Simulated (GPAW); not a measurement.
# NiO2 (R-3m): the Ni K absorption edge

Aim: the near-edge shape at the Ni K edge of NiO2 (R-3m), and what the core hole does to it.

Method: X-ray absorption from dipole matrix elements to empty bands, plane-wave PAW LDA+U, in GPAW 26.7.0.

Most raw output is cut from this account.

## (1) Starting point

The structure is trigonal, space group R-3m (No. 166). The conventional cell has a = 2.804 Å, b = 2.804 Å, c = 20.923 Å, α = 90.00°, β = 90.00°, γ = 120.00°. Ni has 6 O at 1.88 Å nearest. O has 3 Ni at 1.88 Å nearest. Farther neighbours and most contacts between anions are not listed.

## (2) Ground state of the crystal

A plain self-consistent run shows whether there is a gap and which moments survive; both decide the set-up of the core-hole run.

scf.py

```python
import numpy as np
from ase import Atoms
from ase.parallel import parprint, paropen
from gpaw import GPAW, PW, FermiDirac, Mixer, MixerDif, setup_paths
from gpaw.test import gen
setup_paths.insert(0, '.')
gen('Ni', name='nch1s', xcname='LDA', corehole=(1, 0, 0), write_xml=True)
from gpaw.mpi import world
world.barrier()

atoms = Atoms('NiO2',
    cell=[[1.4021289, 0.8095195, 6.97429476],
     [-1.4021289, 0.8095195, 6.97429476],
     [0, -1.61903899, 6.97429476]],
    scaled_positions=[[0, 0, 0],
     [0.378789, 0.378789, 0.378789],
     [0.621211, 0.621211, 0.621211]],
    magmoms=[2.0, 0.0, 0.0],
    pbc=True)
atoms.calc = calc = GPAW(legacy_gpaw=True, mode=PW(500), xc='LDA', setups={'Ni': ':d,5', 0: 'nch1s:d,5'},
    kpts={'size': (10, 10, 10), 'gamma': True}, occupations=FermiDirac(0.05),
    charge=0, mixer=MixerDif(0.05, 8, 50), maxiter=150,
    convergence={'density': 0.0001}, txt='scf.txt')
energy = atoms.get_potential_energy() + calc.get_reference_energy()
ef = calc.get_fermi_level()
out = dict(energy=energy, fermi=ef, forces=atoms.get_forces().tolist(), magmoms=atoms.get_magnetic_moments().tolist())
parprint(f'all-electron energy {energy:.4f} eV, Fermi level {ef:.4f} eV')
ev = np.array([[calc.get_eigenvalues(k, s) for k in range(len(calc.get_ibz_k_points()))] for s in range(calc.get_number_of_spins())])
out['homo'], out['lumo'], out['counts'] = ev[ev < ef].max(), ev[ev > ef].min(), sorted(set((ev < ef).sum((0, 2)).tolist()))
out['filled'] = (ev[:, 0] < ef).sum(1).tolist()
import json
with paropen('out.json', 'w') as f:
    json.dump(out, f)
```

On the command line:

```
$ OMP_NUM_THREADS=1 mpirun -n 4 gpaw python scf.py
```

It took 4.3 min on 4 MPI ranks of AMD EPYC 7R13 (Zen 3), shared host; peak memory 0.51 GiB.

The mesh shows a gap of 1.93 eV, so the hole is first treated in a charged cell, without the excited electron.

## (3) Spectrum without a core hole, Ni atom 1

Without a hole the spectrum is the empty density of states of the right symmetry on the absorber, weighted by matrix elements. It needs only the small cell and serves as the baseline. The data set with a hole of occupation 0 only carries the core orbital.

The absorber has 6 O at 1.88 Å (octahedral, site symmetry -3m).

xas.py

```python
import numpy as np
from ase import Atoms
from ase.parallel import parprint, paropen
from gpaw import GPAW, PW, FermiDirac, Mixer, MixerDif, setup_paths
from gpaw.test import gen
setup_paths.insert(0, '.')
gen('Ni', name='nch1s', xcname='LDA', corehole=(1, 0, 0), write_xml=True)
from gpaw.mpi import world
world.barrier()

atoms = Atoms('NiO2',
    cell=[[1.4021289, 0.8095195, 6.97429476],
     [-1.4021289, 0.8095195, 6.97429476],
     [0, -1.61903899, 6.97429476]],
    scaled_positions=[[0, 0, 0],
     [0.378789, 0.378789, 0.378789],
     [0.621211, 0.621211, 0.621211]],
    magmoms=[2.0, 0.0, 0.0],
    pbc=True)
atoms.calc = calc = GPAW(legacy_gpaw=True, mode=PW(500), xc='LDA', setups={'Ni': ':d,5', 0: 'nch1s:d,5'},
    kpts={'size': (10, 10, 10), 'gamma': True}, occupations=FermiDirac(0.02),
    charge=0, mixer=MixerDif(0.05, 8, 50), maxiter=150,
    convergence={'density': 0.0001}, txt='scf.txt')
energy = atoms.get_potential_energy() + calc.get_reference_energy()
ef = calc.get_fermi_level()
out = dict(energy=energy, fermi=ef, forces=atoms.get_forces().tolist(), magmoms=atoms.get_magnetic_moments().tolist())
parprint(f'all-electron energy {energy:.4f} eV, Fermi level {ef:.4f} eV')
ev = np.array([[calc.get_eigenvalues(k, s) for k in range(len(calc.get_ibz_k_points()))] for s in range(calc.get_number_of_spins())])
out['homo'], out['lumo'], out['counts'] = ev[ev < ef].max(), ev[ev > ef].min(), sorted(set((ev < ef).sum((0, 2)).tolist()))
out['filled'] = (ev[:, 0] < ef).sum(1).tolist()

from ase.units import Ha
from gpaw.xas import dipole_matrix_elements
nb = int(calc.get_number_of_electrons() / 2) + 37
top = nb
nscf = calc.fixed_density(kpts={'size': (5, 5, 5), 'gamma': True},
    convergence={'eigenstates': 1.0}, txt='nscf.txt')
nscf.diagonalize_full_hamiltonian(nbands=nb)
cell = atoms.cell.array
ops = [cell.T @ U.T @ np.linalg.inv(cell.T) for U in nscf.wfs.kd.symmetry.op_scc]
filled = [14, 14]  # bands filled in the ground state, by spin
E = np.arange(-25, 34, 0.1)
fwhm = np.interp(E, [4, 25], [1.44, 3.5])
Y, X, zero, highest = 0, 0, 1e9, 1e9
for spin in range(nscf.get_number_of_spins()):
    wfs = nscf.wfs
    A = dipole_matrix_elements(wfs.setups[0])
    eps = np.zeros((wfs.kd.nibzkpts, nb))
    d = np.zeros((3, A.shape[1], wfs.kd.nibzkpts, nb), complex)
    for kpt in wfs.kpt_u:
        if kpt.s == spin and 0 in kpt.P_ani:
            eps[kpt.k] = kpt.eps_n * Ha
            d[:, :, kpt.k] = (kpt.weight * wfs.nspins / 2) ** 0.5 * np.inner(A, kpt.P_ani[0])
    world.sum(eps)
    world.sum(d)
    T = np.einsum('amkn,bmkn->abkn', d, d.conj()).real
    T = sum(np.einsum('ai,ijkn,bj->abkn', R, T, R) for R in ops) / len(ops)
    empty = np.ones_like(eps, bool) & (np.arange(nb) >= filled[spin])
    zero, highest = min(zero, eps[empty].min()), min(highest, eps[:, top - 1].min())
    lines = [(eps, T, empty)] if spin == 0 else lines + [(eps, T, empty)]
for eps, T, empty in lines:
    f = np.einsum('aakn->akn', T).reshape(3, -1)
    x = eps.ravel() - zero
    w = np.interp(x, E, fwhm) / 2.35482
    g = np.exp(-0.5 * ((E[:, None] - x) / w) ** 2) / (w * (2 * np.pi) ** 0.5)
    Y = Y + (f * empty.ravel()) @ g.T
    X = X + (f * ~empty.ravel()) @ g.T
out.update(E=E.round(2).tolist(), xas=Y.tolist(), xes=X.tolist(), zero=zero, valid=highest - zero, nk=len(eps), nb=nb)
for i in range(0, len(E), 10):
    parprint(f'{E[i]:7.2f}', *(f'{v:10.3e}' for v in Y[:, i]))
import json
with paropen('out.json', 'w') as f:
    json.dump(out, f)
```

On the command line:

```
$ OMP_NUM_THREADS=1 mpirun -n 4 gpaw python xas.py
```

The job ended after 7 min (4 MPI ranks; peak memory 0.71 GiB).

The Ni K spectrum, Ni atom 1, no core hole (energy from the lowest empty level; intensity scaled to a mean of 1 over the first 20 eV; polarised curves are means over the symmetry-equivalent atoms):

| E (eV) | isotropic | ε ⊥ c | ε ∥ c |
| --- | --- | --- | --- |
| -2.0 | 0.00 | 0.00 | 0.00 |
| -1.5 | 0.00 | 0.00 | 0.01 |
| -1.0 | 0.01 | 0.00 | 0.04 |
| -0.5 | 0.05 | 0.01 | 0.11 |
| 0.0 | 0.07 | 0.03 | 0.17 |
| 0.5 | 0.07 | 0.03 | 0.14 |
| 1.0 | 0.03 | 0.02 | 0.06 |
| 1.5 | 0.01 | 0.01 | 0.01 |
| 2.0 | 0.00 | 0.00 | 0.00 |
| 2.5 | 0.00 | 0.00 | 0.00 |
| 3.0 | 0.00 | 0.00 | 0.00 |
| 3.5 | 0.00 | 0.00 | 0.00 |
| 4.0 | 0.00 | 0.00 | 0.00 |
| 4.5 | 0.00 | 0.00 | 0.00 |
| 5.0 | 0.00 | 0.00 | 0.00 |
| 5.5 | 0.00 | 0.00 | 0.00 |
| 6.0 | 0.01 | 0.01 | 0.01 |
| 6.5 | 0.02 | 0.02 | 0.02 |
| 7.0 | 0.04 | 0.04 | 0.04 |
| 7.5 | 0.06 | 0.05 | 0.07 |
| 8.0 | 0.10 | 0.08 | 0.15 |
| 8.5 | 0.18 | 0.14 | 0.28 |
| 9.0 | 0.29 | 0.20 | 0.48 |
| 9.5 | 0.42 | 0.27 | 0.71 |
| 10.0 | 0.57 | 0.36 | 0.98 |
| 10.5 | 0.74 | 0.48 | 1.27 |
| 11.0 | 0.90 | 0.59 | 1.53 |
| 11.5 | 1.01 | 0.68 | 1.67 |
| 12.0 | 1.05 | 0.74 | 1.69 |
| 12.5 | 1.09 | 0.81 | 1.66 |
| 13.0 | 1.17 | 0.93 | 1.66 |
| 13.5 | 1.31 | 1.12 | 1.69 |
| 14.0 | 1.48 | 1.35 | 1.75 |
| 14.5 | 1.67 | 1.57 | 1.88 |
| 15.0 | 1.84 | 1.72 | 2.10 |
| 15.5 | 1.97 | 1.78 | 2.33 |
| 16.0 | 2.04 | 1.82 | 2.47 |
| 16.5 | 2.11 | 1.93 | 2.47 |
| 17.0 | 2.29 | 2.25 | 2.38 |
| 17.5 | 2.63 | 2.82 | 2.25 |
| 18.0 | 3.06 | 3.53 | 2.12 |
| 18.5 | 3.43 | 4.15 | 1.98 |
| 19.0 | 3.56 | 4.43 | 1.81 |
| 19.5 | 3.38 | 4.25 | 1.64 |
| 20.0 | 2.95 | 3.69 | 1.48 |
| 20.5 | 2.43 | 2.96 | 1.37 |
| 21.0 | 1.97 | 2.30 | 1.33 |
| 21.5 | 1.65 | 1.80 | 1.34 |
| 22.0 | 1.45 | 1.48 | 1.39 |
| 22.5 | 1.32 | 1.26 | 1.44 |
| 23.0 | 1.23 | 1.11 | 1.47 |
| 23.5 | 1.15 | 1.00 | 1.45 |
| 24.0 | 1.08 | 0.92 | 1.40 |
| 24.5 | 1.02 | 0.87 | 1.31 |
| 25.0 | 0.97 | 0.84 | 1.21 |
| 25.5 | 0.92 | 0.82 | 1.12 |
| 26.0 | 0.88 | 0.80 | 1.04 |
| 26.5 | 0.85 | 0.77 | 1.00 |
| 27.0 | 0.83 | 0.74 | 0.99 |
| 27.5 | 0.82 | 0.72 | 1.01 |
| 28.0 | 0.83 | 0.72 | 1.05 |
| 28.5 | 0.85 | 0.73 | 1.09 |
| 29.0 | 0.89 | 0.76 | 1.14 |
| 29.5 | 0.93 | 0.81 | 1.19 |
| 30.0 | 0.99 | 0.86 | 1.24 |
| 30.5 | 1.05 | 0.93 | 1.28 |
| 31.0 | 1.11 | 1.01 | 1.30 |
| 31.5 | 1.16 | 1.10 | 1.29 |
| 32.0 | 1.21 | 1.19 | 1.25 |

Main maxima below 30 eV (height): 19.0 eV (3.56). A K edge sees empty p states. The first eV above the zero hold little dipole weight, as the lowest empty bands are of d character; the main edge, of 4p character, rises through 0.6 near 10 eV above the zero.

The same matrix elements for filled bands give the Ni K emission of Ni atom 1 (ground-state approximation; energy from the lowest empty level, largest value 1):

| E (eV) | emission |
| --- | --- |
| -24.00 | 0.00 |
| -23.25 | 0.00 |
| -22.50 | 0.00 |
| -21.75 | 0.00 |
| -21.00 | 0.02 |
| -20.25 | 0.12 |
| -19.50 | 0.37 |
| -18.75 | 0.60 |
| -18.00 | 0.40 |
| -17.25 | 0.08 |
| -16.50 | 0.00 |
| -15.75 | 0.00 |
| -15.00 | 0.00 |
| -14.25 | 0.00 |
| -13.50 | 0.00 |
| -12.75 | 0.00 |
| -12.00 | 0.00 |
| -11.25 | 0.00 |
| -10.50 | 0.00 |
| -9.75 | 0.00 |
| -9.00 | 0.04 |
| -8.25 | 0.19 |
| -7.50 | 0.36 |
| -6.75 | 0.45 |
| -6.00 | 0.52 |
| -5.25 | 0.49 |
| -4.50 | 0.49 |
| -3.75 | 0.77 |
| -3.00 | 1.00 |
| -2.25 | 0.63 |
| -1.50 | 0.17 |
| -0.75 | 0.01 |
| 0.00 | 0.00 |
| 0.75 | 0.00 |
| 1.50 | 0.00 |
| 2.25 | 0.00 |
| 3.00 | 0.00 |

Emission maxima: -18.6 eV (0.60), -5.8 eV (0.53) and -3.0 eV (1.00).

## (4) Reference energy of the supercell

The photon energy needs a difference of total energies, so the cell and mesh of the coming hole run are first run without a hole.

Changes to scf.py since step 2:

```diff
@@ -10,13 +10,31 @@
 
-atoms = Atoms('NiO2',
-    cell=[[1.4021289, 0.8095195, 6.97429476],
-     [-1.4021289, 0.8095195, 6.97429476],
-     [0, -1.61903899, 6.97429476]],
+atoms = Atoms('Ni7O14',
+    cell=[[-1.4021289, -7.28567547, 0],
+     [-5.60851559, 4.85711698, 0],
+     [-1.4021289, 4.04759748, -6.97429476]],
     scaled_positions=[[0, 0, 0],
-     [0.378789, 0.378789, 0.378789],
-     [0.621211, 0.621211, 0.621211]],
-    magmoms=[2.0, 0.0, 0.0],
+     [0.42857143, 0.14285714, 0],
+     [0.28571429, 0.42857143, 0],
+     [0.85714286, 0.28571429, 0],
+     [0.71428571, 0.57142857, 0],
+     [0.57142857, 0.85714286, 0],
+     [0.14285714, 0.71428571, 0],
+     [0.621211, 0.378789, 0.863633],
+     [0.04978243, 0.52164614, 0.863633],
+     [0.90692529, 0.80736043, 0.863633],
+     [0.47835386, 0.66450329, 0.863633],
+     [0.33549671, 0.95021757, 0.863633],
+     [0.19263957, 0.23593186, 0.863633],
+     [0.76406814, 0.09307471, 0.863633],
+     [0.378789, 0.621211, 0.136367],
+     [0.80736043, 0.76406814, 0.136367],
+     [0.66450329, 0.04978243, 0.136367],
+     [0.23593186, 0.90692529, 0.136367],
+     [0.09307471, 0.19263957, 0.136367],
+     [0.95021757, 0.47835386, 0.136367],
+     [0.52164614, 0.33549671, 0.136367]],
+    magmoms=[2.0, 2.0, 2.0, 2.0, 2.0, 2.0, 2.0, 0.0, 0.0, 0.0, 0.0, 0.0, 0.0, 0.0, 0.0, 0.0, 0.0, 0.0, 0.0, 0.0, 0.0],
     pbc=True)
 atoms.calc = calc = GPAW(legacy_gpaw=True, mode=PW(500), xc='LDA', setups={'Ni': ':d,5', 0: 'nch1s:d,5'},
-    kpts={'size': (10, 10, 10), 'gamma': True}, occupations=FermiDirac(0.05),
+    kpts={'size': (2, 2, 2), 'gamma': True}, occupations=FermiDirac(0.02),
     charge=0, mixer=MixerDif(0.05, 8, 50), maxiter=150,
```

On the command line:

```
$ OMP_NUM_THREADS=1 mpirun -n 4 gpaw python scf.py
```

It took 4.1 min on 4 MPI ranks; peak memory 0.69 GiB.

Reference energy: -317628.371 eV with the cores included.

## (5) Spectrum with FCH, Ni atom 1

The holes are 7.4 Å apart. In GPAW the data set carries the hole's charge, so charge=0 means a charged cell and charge=-1 a neutral one. The excited electron is left out and a uniform background balances the charge. After the field has converged, empty bands are computed with the density fixed and the dipole matrix elements are summed.

Changes to xas.py since step 3:

```diff
@@ -6,3 +6,3 @@
 setup_paths.insert(0, '.')
-gen('Ni', name='nch1s', xcname='LDA', corehole=(1, 0, 0), write_xml=True)
+gen('Ni', name='fch1s', xcname='LDA', corehole=(1, 0, 1), write_xml=True)
 from gpaw.mpi import world
@@ -10,13 +10,31 @@
 
-atoms = Atoms('NiO2',
-    cell=[[1.4021289, 0.8095195, 6.97429476],
-     [-1.4021289, 0.8095195, 6.97429476],
-     [0, -1.61903899, 6.97429476]],
+atoms = Atoms('Ni7O14',
+    cell=[[-1.4021289, -7.28567547, 0],
+     [-5.60851559, 4.85711698, 0],
+     [-1.4021289, 4.04759748, -6.97429476]],
     scaled_positions=[[0, 0, 0],
-     [0.378789, 0.378789, 0.378789],
-     [0.621211, 0.621211, 0.621211]],
-    magmoms=[2.0, 0.0, 0.0],
+     [0.42857143, 0.14285714, 0],
+     [0.28571429, 0.42857143, 0],
+     [0.85714286, 0.28571429, 0],
+     [0.71428571, 0.57142857, 0],
+     [0.57142857, 0.85714286, 0],
+     [0.14285714, 0.71428571, 0],
+     [0.621211, 0.378789, 0.863633],
+     [0.04978243, 0.52164614, 0.863633],
+     [0.90692529, 0.80736043, 0.863633],
+     [0.47835386, 0.66450329, 0.863633],
+     [0.33549671, 0.95021757, 0.863633],
+     [0.19263957, 0.23593186, 0.863633],
+     [0.76406814, 0.09307471, 0.863633],
+     [0.378789, 0.621211, 0.136367],
+     [0.80736043, 0.76406814, 0.136367],
+     [0.66450329, 0.04978243, 0.136367],
+     [0.23593186, 0.90692529, 0.136367],
+     [0.09307471, 0.19263957, 0.136367],
+     [0.95021757, 0.47835386, 0.136367],
+     [0.52164614, 0.33549671, 0.136367]],
+    magmoms=[2.0, 2.0, 2.0, 2.0, 2.0, 2.0, 2.0, 0.0, 0.0, 0.0, 0.0, 0.0, 0.0, 0.0, 0.0, 0.0, 0.0, 0.0, 0.0, 0.0, 0.0],
     pbc=True)
-atoms.calc = calc = GPAW(legacy_gpaw=True, mode=PW(500), xc='LDA', setups={'Ni': ':d,5', 0: 'nch1s:d,5'},
-    kpts={'size': (10, 10, 10), 'gamma': True}, occupations=FermiDirac(0.02),
+atoms.calc = calc = GPAW(legacy_gpaw=True, mode=PW(500), xc='LDA', setups={'Ni': ':d,5', 0: 'fch1s:d,5'},
+    kpts={'size': (2, 2, 2), 'gamma': True}, occupations=FermiDirac(0.02),
     charge=0, mixer=MixerDif(0.05, 8, 50), maxiter=150,
@@ -33,11 +51,10 @@
 from gpaw.xas import dipole_matrix_elements
-nb = int(calc.get_number_of_electrons() / 2) + 37
-top = nb
-nscf = calc.fixed_density(kpts={'size': (5, 5, 5), 'gamma': True},
-    convergence={'eigenstates': 1.0}, txt='nscf.txt')
-nscf.diagonalize_full_hamiltonian(nbands=nb)
+nb = int(calc.get_number_of_electrons() / 2) + 235
+top, nb = nb, nb + 8 + nb // 12
+nscf = calc.fixed_density(kpts={'size': (2, 2, 2), 'gamma': True}, nbands=nb,
+    convergence={'bands': top, 'eigenstates': 1e-5}, maxiter=60, txt='nscf.txt')
 cell = atoms.cell.array
 ops = [cell.T @ U.T @ np.linalg.inv(cell.T) for U in nscf.wfs.kd.symmetry.op_scc]
-filled = [14, 14]  # bands filled in the ground state, by spin
-E = np.arange(-25, 34, 0.1)
+filled = [98, 98]  # bands filled in the ground state, by spin
+E = np.arange(-6, 34, 0.1)
 fwhm = np.interp(E, [4, 25], [1.44, 3.5])
```

On the command line:

```
$ OMP_NUM_THREADS=1 mpirun -n 4 gpaw python xas.py
```

Wall time 9.7 min (4 MPI ranks); peak memory 1.2 GiB; 39 min of CPU time.

The Ni K spectrum, Ni atom 1, full core hole (charged cell) (energy from the lowest empty level; intensity scaled to a mean of 1 over the first 20 eV; polarised curves are means over the symmetry-equivalent atoms):

| E (eV) | isotropic | ε ⊥ c | ε ∥ c |
| --- | --- | --- | --- |
| -2.0 | 0.00 | 0.00 | 0.00 |
| -1.5 | 0.00 | 0.00 | 0.00 |
| -1.0 | 0.00 | 0.00 | 0.00 |
| -0.5 | 0.00 | 0.00 | 0.00 |
| 0.0 | 0.01 | 0.00 | 0.02 |
| 0.5 | 0.03 | 0.01 | 0.07 |
| 1.0 | 0.06 | 0.02 | 0.15 |
| 1.5 | 0.07 | 0.03 | 0.16 |
| 2.0 | 0.05 | 0.03 | 0.09 |
| 2.5 | 0.02 | 0.02 | 0.03 |
| 3.0 | 0.00 | 0.00 | 0.00 |
| 3.5 | 0.00 | 0.00 | 0.00 |
| 4.0 | 0.00 | 0.00 | 0.00 |
| 4.5 | 0.00 | 0.00 | 0.00 |
| 5.0 | 0.00 | 0.00 | 0.00 |
| 5.5 | 0.00 | 0.00 | 0.00 |
| 6.0 | 0.00 | 0.00 | 0.00 |
| 6.5 | 0.00 | 0.00 | 0.00 |
| 7.0 | 0.00 | 0.00 | 0.01 |
| 7.5 | 0.01 | 0.01 | 0.02 |
| 8.0 | 0.03 | 0.03 | 0.04 |
| 8.5 | 0.06 | 0.05 | 0.08 |
| 9.0 | 0.11 | 0.08 | 0.17 |
| 9.5 | 0.20 | 0.13 | 0.34 |
| 10.0 | 0.34 | 0.22 | 0.58 |
| 10.5 | 0.53 | 0.34 | 0.91 |
| 11.0 | 0.76 | 0.49 | 1.31 |
| 11.5 | 1.02 | 0.66 | 1.74 |
| 12.0 | 1.24 | 0.83 | 2.06 |
| 12.5 | 1.36 | 0.96 | 2.16 |
| 13.0 | 1.41 | 1.06 | 2.10 |
| 13.5 | 1.47 | 1.19 | 2.03 |
| 14.0 | 1.59 | 1.36 | 2.03 |
| 14.5 | 1.74 | 1.58 | 2.06 |
| 15.0 | 1.90 | 1.81 | 2.09 |
| 15.5 | 2.05 | 2.00 | 2.16 |
| 16.0 | 2.21 | 2.15 | 2.31 |
| 16.5 | 2.35 | 2.28 | 2.49 |
| 17.0 | 2.48 | 2.42 | 2.60 |
| 17.5 | 2.62 | 2.64 | 2.59 |
| 18.0 | 2.83 | 3.00 | 2.48 |
| 18.5 | 3.09 | 3.47 | 2.32 |
| 19.0 | 3.34 | 3.95 | 2.12 |
| 19.5 | 3.45 | 4.24 | 1.89 |
| 20.0 | 3.36 | 4.20 | 1.67 |
| 20.5 | 3.04 | 3.82 | 1.47 |
| 21.0 | 2.58 | 3.20 | 1.34 |
| 21.5 | 2.10 | 2.51 | 1.28 |
| 22.0 | 1.69 | 1.90 | 1.29 |
| 22.5 | 1.41 | 1.45 | 1.33 |
| 23.0 | 1.22 | 1.15 | 1.36 |
| 23.5 | 1.11 | 0.98 | 1.36 |
| 24.0 | 1.03 | 0.88 | 1.33 |
| 24.5 | 0.98 | 0.82 | 1.28 |
| 25.0 | 0.93 | 0.79 | 1.22 |
| 25.5 | 0.90 | 0.77 | 1.18 |
| 26.0 | 0.88 | 0.75 | 1.15 |
| 26.5 | 0.87 | 0.73 | 1.15 |
| 27.0 | 0.86 | 0.72 | 1.15 |
| 27.5 | 0.84 | 0.70 | 1.14 |
| 28.0 | 0.83 | 0.68 | 1.12 |
| 28.5 | 0.82 | 0.68 | 1.08 |
| 29.0 | 0.81 | 0.70 | 1.04 |
| 29.5 | 0.83 | 0.73 | 1.01 |
| 30.0 | 0.86 | 0.78 | 1.01 |
| 30.5 | 0.90 | 0.83 | 1.03 |
| 31.0 | 0.94 | 0.88 | 1.07 |
| 31.5 | 0.99 | 0.94 | 1.11 |
| 32.0 | 1.05 | 1.00 | 1.15 |

Main maxima below 30 eV (height): 19.5 eV (3.45). A K edge sees empty p states. The first eV above the zero hold little dipole weight, as the lowest empty bands are of d character; the main edge, of 4p character, rises through 0.6 near 11 eV above the zero.

The hole costs E(hole) − E(ground) = 8313.86 eV, and the lowest empty level of the hole cell on the spectrum's mesh lies at -1.23 eV, which puts the zero at 8312.64 eV.

## (6) Excitation energy, Ni atom 1

With the excited electron kept in the cell the system stays neutral, and the energy difference is an excitation energy by itself. In a small cell that electron takes up a good share of the lowest empty band, or all of one, which shifts the value from the true onset.

Changed against the first core-hole run: core hole to XCH, with the smearing that suits a partly filled band.

Changes to scf.py since step 4:

```diff
@@ -6,3 +6,3 @@
 setup_paths.insert(0, '.')
-gen('Ni', name='nch1s', xcname='LDA', corehole=(1, 0, 0), write_xml=True)
+gen('Ni', name='fch1s', xcname='LDA', corehole=(1, 0, 1), write_xml=True)
 from gpaw.mpi import world
@@ -37,5 +37,5 @@
     pbc=True)
-atoms.calc = calc = GPAW(legacy_gpaw=True, mode=PW(500), xc='LDA', setups={'Ni': ':d,5', 0: 'nch1s:d,5'},
-    kpts={'size': (2, 2, 2), 'gamma': True}, occupations=FermiDirac(0.02),
-    charge=0, mixer=MixerDif(0.05, 8, 50), maxiter=150,
+atoms.calc = calc = GPAW(legacy_gpaw=True, mode=PW(500), xc='LDA', setups={'Ni': ':d,5', 0: 'fch1s:d,5'},
+    kpts={'size': (2, 2, 2), 'gamma': True}, occupations=FermiDirac(0.04),
+    charge=-1, mixer=MixerDif(0.05, 8, 50), maxiter=150,
     convergence={'density': 0.0001}, txt='scf.txt')
```

On the command line:

```
$ OMP_NUM_THREADS=1 mpirun -n 4 gpaw python scf.py
```

The job ended after 4.9 min (4 MPI ranks; peak memory 0.69 GiB; 20 min of CPU time).

The total-energy difference is 8312.86 eV.

(Part 1 of 2 ends here.)

[Logs are printed without paths, hosts, clocks, repeated set-up lines and the standing remarks that a program may print on its own settings, such as how far it seeks lower states.]

[Hosts, paths, dates, database ids (printed as entryN), source tags and the programs' standing remarks are cut or masked in the printed files.]

[Lists of maxima count a maximum above −3 eV only where it reaches 4 % of the highest in the window and stands out from its surroundings by 2 % of it (1.5 % where it reaches 55 %); shoulders and weaker maxima are passed over, and of the rest the first, up to two pre-edge ones and the few strongest are named.]
